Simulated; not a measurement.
## Quasiparticle gap of BP (honeycomb multilayer)

The cell holds 4 atoms: 2 B and 2 P. Its edges and angles: a = 3.203 Å, b = 3.203 Å, c = 31.000 Å, α = 90.0°, β = 90.0°, γ = 120.0°. Regions: layer 1 (BP-hc), 2 atoms (1 B and 1 P); layer 2 (BP-hc), 2 atoms (1 B and 1 P). Vacuum lies along c.

```xyz
4
Lattice="3.2029 0.0000 0.0000 -1.6015 2.7738 0.0000 0.0000 0.0000 31.0000" Properties=species:S:1:pos:R:3
B     0.0000    1.8492   13.5531
P     1.6015    0.9246   13.5539
B     1.6015    0.9246   17.4469
P     0.0000    1.8492   17.4461
```

```yaml
method: G0W0 on PBE, plane waves, PAW (and 1 further level or step)
program: unnamed code
settings_of_one_run: cutoff 420 eV, 6×6×1 k-mesh, default PAW, empty bands 327, screening cutoff 65 eV, screening contour deformation, QP bands (v2, c2)
cost: 2 runs, 43 s in all on 4 threads of Arm Neoverse V2, shared host (the runs of this entry)
notes: Values taken over the cell’s volume include its vacuum. The structure was relaxed with PBE-D3(BJ). Limits: coarse mesh for a sheet. Bands and cutoff are finite, so the gap is not at the basis limit. The miss can reach some tenths of an eV and take either sign; the mesh is an error of its own. The mesh in the plane is coarse for a sheet; gap and any exciton binding can still move on denser ones.
pbe_gap: 0.88 eV, indirect (only 12 meV under the direct gap)
g0w0_gap_on_the_mesh: 1.69 eV, from k = (0.333, 0.333, 0.000) to k = (0.333, 0.333, 0.000)
gw_settings: 6×6×1 mesh, 327 empty bands, screening to 65 eV
known_limits: not at the basis limit; coarse mesh for a sheet
```

The starting gap on the GW mesh lies 0.27 eV above that of the first step, which used other files or more points, so the gap over the zone is lower by roughly that much. G0W0 changes the gap by +0.54 eV, from 1.15 eV to 1.69 eV on the mesh: the valence edge shifts by −0.21 eV and the conduction edge by +0.33 eV on the run's own scale; in a sheet such absolute shifts are far from their band limit.

### BP (honeycomb multilayer): band gap by G0W0 on PBE

The cell holds 6 atoms: 3 B and 3 P. Its edges and angles: a = 3.202 Å, b = 3.202 Å, c = 38.700 Å, α = 90.0°, β = 90.0°, γ = 120.0°. Regions: layer 1 (BP-hc), 2 atoms (1 B and 1 P); layer 2 (BP-hc), 2 atoms (1 B and 1 P); layer 3 (BP-hc), 2 atoms (1 B and 1 P). Vacuum lies along c.

```yaml
method: G0W0 on PBE, plane waves, PAW (and 1 further level or step)
program: unnamed code
settings_of_one_run: cutoff 420 eV, 6×6×1 k-mesh, default PAW, empty bands 408, screening cutoff 65 eV, screening contour deformation, QP bands (v2, c2)
cost: 2 runs, 2.6 min in all on 4 threads of Arm Neoverse V2, shared host (the runs of this entry)
notes: Values taken over the cell’s volume include its vacuum. The structure was relaxed with PBE-D3(BJ). Limits: coarse mesh for a sheet. Bands and cutoff are finite, so the gap is not at the basis limit. The miss can reach some tenths of an eV and take either sign; the mesh is an error of its own. The mesh in the plane is coarse for a sheet; gap and any exciton binding can still move on denser ones.
pbe_gap: 0.81 eV, indirect (only 33 meV under the direct gap)
g0w0_gap_on_the_mesh: 1.24 eV, from k = (0.333, 0.333, 0.000) to k = (0.333, 0.333, 0.000)
g0w0_gap_over_the_zone_rigid_shift: 1.20 eV
gw_settings: 6×6×1 mesh, 408 empty bands, screening to 65 eV
known_limits: not at the basis limit; coarse mesh for a sheet
```

G0W0 changes the gap by +0.38 eV, from 0.85 eV to 1.24 eV on the mesh: the valence edge shifts by −0.13 eV and the conduction edge by +0.25 eV on the run's own scale; in a sheet such absolute shifts are far from their band limit. Z is 0.66 and 0.67 at the edges.

### BP (honeycomb monolayer): band gap by G0W0 on PBE

The cell holds 2 atoms: 1 B and 1 P. Its edges and angles: a = 3.206 Å, b = 3.206 Å, c = 23.200 Å, α = 90.0°, β = 90.0°, γ = 120.0°. Vacuum lies along c.

```xyz
2
Lattice="3.2060 0.0000 0.0000 -1.6030 2.7765 0.0000 0.0000 0.0000 23.2000" Properties=species:S:1:pos:R:3
B     0.0000    1.8510   11.6000
P     1.6030    0.9255   11.6000
```

```yaml
method: DFT, PBE, plane waves, PAW (and 1 further level or step)
program: unnamed code
settings_of_one_run: cutoff 420 eV, 9×9×1 k-mesh, smearing width 0.02 eV, default PAW
cost: 2 runs, 31 s in all on 4 threads of Arm Neoverse V2, shared host (the runs of this entry)
notes: The program’s warnings: xc potential rough in thin density. The structure was relaxed with PBE-D3(BJ). The mesh in the plane is coarse for a sheet; gap and any exciton binding can still move on denser ones.
pbe_gap: 0.89 eV, direct
g0w0_gap_on_the_mesh: 1.36 eV, from k = (0.333, 0.333, 0.000) to k = (0.333, 0.333, 0.000)
gw_settings: 6×6×1 mesh, 245 empty bands, screening to 65 eV
known_limits: not at the basis limit; coarse mesh for a sheet
```

The correction moves the gap on the mesh from 0.87 eV to 1.36 eV (+0.48 eV): the valence edge shifts by −0.18 eV and the conduction edge by +0.30 eV on the run's own scale; in a sheet such absolute shifts are far from their band limit. Z is 0.62 and 0.62 at the edges, low enough that weight is lost to satellites.

[Paths, hosts, dates, memory and timing lines, banners, echoed tables and standing remarks are left out of the program output.]

[Logs are printed without paths, hosts, clocks, repeated set-up lines and the standing remarks that a program may print on its own settings, such as how far it seeks lower states.]

[Runs of the session that timed out or met a known fault of the program may be left out.]

[Cells called generated may have been cut or substituted from an entry of the Crystallography Open Database or the Materials Project.]

[Hosts, paths, dates, database ids (printed as entryN), source tags and the programs' standing remarks are cut or masked in the printed files.]
